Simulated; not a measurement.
Records of electronic-structure calculations.

**KF(001) slab, 2 layers: from the cell to its phonons**

The cell holds 4 atoms: 2 F and 2 K. Its edges and angles: a = 3.582 Å, b = 3.582 Å, c = 29.150 Å, α = 90.0°, β = 90.0°, γ = 90.0°. Vacuum lies along c.

```xyz
4
Lattice="2.5330 2.5330 0.0000 -2.5330 2.5330 0.0000 0.0000 0.0000 29.1500" Properties=species:S:1:pos:R:3
F     0.0000    2.5330    6.5962
F     0.0000    0.0000    9.0788
K     0.0000    0.0000    6.5359
K     0.0000    2.5330    9.1391
```

```
method                                                  : DFT LDA, scalar-relativistic, plane waves, PAW
program                                                 : unnamed code
settings of one run                                     : cutoff 420 eV, 8×8×1 k-mesh, 4×4×1 q-mesh, fixed occupations
cost                                                    : 4 runs, 4.6 min in all on 8 threads of Arm Neoverse V1, shared host (the runs of this entry)
notes                                                   : Values taken over the cell’s volume include its vacuum. The program’s warnings: phonon interpolation lacks quadrupole term and symmetry narrowed by fft grid. In a sheet or slab the interpolated bending branch near Γ is rough, since the rotational sum rule isn’t imposed. The starting cell was built on a prototype and not taken from a measurement. These are harmonic frequencies at zero temperature: anharmonic shifts, linewidths and thermal expansion are left out.
space group after relaxation (within 0.01 Å)            : P4/nmm
area per atom                                           : 3.21 Å²
gap on the k-mesh                                       : 5.48 eV
highest optical mode at the zone centre (no LO-TO term) : 284 cm⁻¹
lowest optical zone-centre mode                         : 69.3 cm⁻¹
largest Born charge (third of the trace)                : -0.971 e
lowest mode on the q mesh (acoustic modes at Γ apart)   : 36.2 cm⁻¹
highest frequency on the path or at a solved wavevector : 319 cm⁻¹
imaginary modes on the 4×4×1 q mesh                     : none
```

The structure is a minimum as far as tested: no mode is imaginary at the 6 irreducible wavevectors of the 4×4×1 mesh, and the softest away from the acoustic zeros lies at 36 cm⁻¹. Without the field, the optical modes at Γ span 69 to 284 cm⁻¹.

[Logs are printed without paths, hosts, clocks, repeated set-up lines and the standing remarks that a program may print on its own settings, such as how far it seeks lower states.]

[Hosts, paths, dates, database ids (printed as entryN), source tags and the programs' standing remarks are cut or masked in the printed files.]
